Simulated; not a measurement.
# HfSeS (2H monolayer (Janus)): a many-body input that goes wrong, and its mend

A first try at the G0W0 gap of HfSeS (2H monolayer (Janus)), what the program said, and an input that works.

Method: G0W0 on PBE, plane waves, PAW.

### Step 1. Set-up

The cell holds 3 atoms: 1 Hf, 1 S and 1 Se. Cell: a = 3.612 Å, b = 3.612 Å, c = 29.700 Å, α = 90.0°, β = 90.0°, γ = 120.0°. Vacuum lies along c.

The structure was relaxed with PBE. The runs that relaxed it are not among those shown. Spin-orbit coupling is left out unless a step names it. The default PAW set here is soft_2. Its files were made with PBE. The Coulomb interaction is cut off across the vacuum.

### Step 2. First try

input.yaml reads:

```yaml
crystal:
  lattice:
    - [3.6118095784, 0.0, 0.0]
    - [-1.8059047892, 3.1279188485, 0.0]
    - [0.0, 0.0, 29.7]
  atoms:
    - { symbol: Hf, position: [0.3333333333, 0.6666666667, 0.5039189621] }
    - { symbol: S, position: [0.6666666667, 0.3333333333, 0.5545646135] }
    - { symbol: Se, position: [0.6666666667, 0.3333333333, 0.4454353865] }
  periodic: [true, true, false]
kpoints:
  mp_grid: { grid: [6, 6, 1] }
hamiltonian:
  xc: pbe
scf:
  occupations: { method: fixed }
gw:
  n_empty_bands: 354
  ecut_chi: 60
  qp_bands: [v2, c2]
  qp_kpoints: [[0.137, 0.291, 0]]
  screening: { model: contour_deformation }
```

On the command line:

```sh
$ dft run input.yaml --threads 8 --pin off --max-ram 13824MiB --backend cpu --events-out ev --progress --plain --runs-dir out
```

Numbers of over 12 decimals in the logs are rounded to 6 here.

Output:

```text
Error: invalid value for `gw.qp_kpoints`: the listed point [0.137, 0.291, 0.0] is no point of the k-mesh [6, 6, 1] (kpoints.mp_grid); the nearest is [0.166667, 0.333333, 0.0]
```

It took 0.06 s on 8 threads of Arm Neoverse V1, shared host; peak memory 0.099 GiB.

Q: What is the fault?

The program refused the input before any cycle.

The fault: point off the mesh. Quasiparticle levels are computed on points of the mesh alone.

### Step 3. A better input

G0W0 replaces the xc potential by the self-energy, built once from these orbitals. Only a window of levels is corrected, while the sums run over the empty bands that the input names.

Edit input.yaml of step 2 so:

```diff
@@ -16,7 +16,8 @@
   occupations: { method: fixed }
+  convergence: { dr2_threshold: 1.0e-10 }
 gw:
-  n_empty_bands: 354
-  ecut_chi: 60
+  n_empty_bands: 446
+  ecut_chi: 70.0
   qp_bands: [v2, c2]
-  qp_kpoints: [[0.137, 0.291, 0]]
+  qp_kpoints: band_edges
   screening: { model: contour_deformation }
```

Output:

```text
[...]
Crystal: 3 atoms, lattice volume = 335.534 Å³
Basis set: ecut = 420 eV, 6435 PW (Γ)
Bands: 29, of which v1, the nominal top of the filled ones, is band 24 counted from 1 (23 counted from 0)
Symmetry: 6 space group operations
[...]
k-points: 7 of 36 (time reversal used)
[...]
SCF iter   1: F=—  HF=-22096.283075 eV  |F-HF|=—  |Δ(HF+E_count)|=         —  Δρ=1.83e-3  dr2=3.60e-2  ethr=1.77e-3  ⟨swp⟩=6.9  Hψ=905  notcnv=0  defer=19
[...]
SCF iter  13: F=-22096.290201 eV  HF=-22096.290201 eV  |F-HF|=9.09e-11  |Δ(HF+E_count)|=  6.55e-11  Δρ=3.45e-8  dr2=2.15e-11  ethr=1.00e-12  ⟨swp⟩=2.0  Hψ=450  notcnv=0
SCF 1 converged in 13 iterations: F = -22096.290201 eV  dr2 = 2.15e-11
[...]
NSCF: frozen V_eff on 7 k-points
G₀W₀ screening: q 1/7
[... further progress lines ...]
SCF converged after 13 iterations
Free energy (F): -22096.290201 eV
[...]
0    23     -6.5832   -17.8530     1.4164   -16.0014  0.7046    -7.0315    -7.0184  root
     0    24     -6.5832   -17.8530     1.4164   -16.0014  0.7046    -7.0315    -7.0184  root
     0    25     -3.9804    -9.8694    -4.5241   -14.9803  0.6881    -3.3710    -3.3936  root
     0    26     -2.4675   -11.7826    -4.0078   -16.4918  0.7257    -1.7100    -1.7661  root
     1    23     -6.8753   -17.6429     1.5321   -15.6467  0.6981    -7.3557    -7.3393  root
     1    24     -6.6885   -17.3434     2.0583   -14.7003  0.6990    -7.3018    -7.2733  root
     1    25     -4.5701   -10.1098    -4.3258   -15.0068  0.6889    -3.9701    -3.9988  root
     1    26     -2.6706   -10.5337    -4.0938   -15.2896  0.7172    -1.9711    -2.0084  root
[...]
6    23     -8.1812   -17.4238     2.6239   -14.2003  0.6500    -8.7591    -8.7809  root
     6    24     -7.0394   -18.1125     2.2396   -15.3321  0.6832    -7.6063    -7.5803  root
     6    25     -4.7232   -10.1859    -4.3187   -15.0613  0.6935    -4.1371    -4.1664  root
     6    26     -3.2627   -10.0416    -5.1583   -15.8828  0.7632    -2.5261    -2.5797  root
[key lines of the parts left out:]
Fermi energy:    -6.583236 eV
```

Elapsed: 2.7 min, on 8 threads; peak memory 7.3 GiB; 21 min of CPU time.

This step gave:

- bands summed: 470
- plane waves in the screening matrix: 479
- q-points in the mesh: 36
- G0W0 gap on the mesh: 1.895 eV
- k of the valence top: 0, 0, 0
- k of the conduction bottom: 0, -0.5, 0
- starting gap on the mesh: 1.015 eV
- Z at the valence top: 0.7046
- Z at the conduction bottom: 0.7168
- least direct G0W0 gap on the computed points: 2.318 eV

The gap on the mesh goes from 1.02 eV to 1.90 eV, a correction of +0.88 eV. Between the two edge states, bare exchange in place of the xc potential would open the gap by 5.90 eV, and correlation takes back 5.02 eV.

### Step 4. Summary of results

| Property | Result |
| --- | --- |
| first try | refused after 0.06 s |
| better run | G0W0 gap on the mesh 1.90 eV (6×6×1 mesh, 446 empty bands, screening to 70 eV) |

The second run differs in: empty bands, screening cutoff (eV) and points asked. Bands and cutoff are finite, so the gap is not at the basis limit. The miss can reach some tenths of an eV and take either sign; the mesh is an error of its own. The mesh in the plane is coarse for a sheet; gap and any exciton binding can still move on denser ones. The many-body steps are scalar-relativistic: spin-orbit coupling is not in them.

[Paths, hosts, dates, memory and timing lines, banners, echoed tables and standing remarks are left out of the program output.]

[Logs are printed without paths, hosts, clocks, repeated set-up lines and the standing remarks that a program may print on its own settings, such as how far it seeks lower states.]

[Runs of the session that timed out or met a known fault of the program may be left out.]

[Cells called generated may have been cut or substituted from an entry of the Crystallography Open Database or the Materials Project.]

[Hosts, paths, dates, database ids (printed as entryN), source tags and the programs' standing remarks are cut or masked in the printed files.]
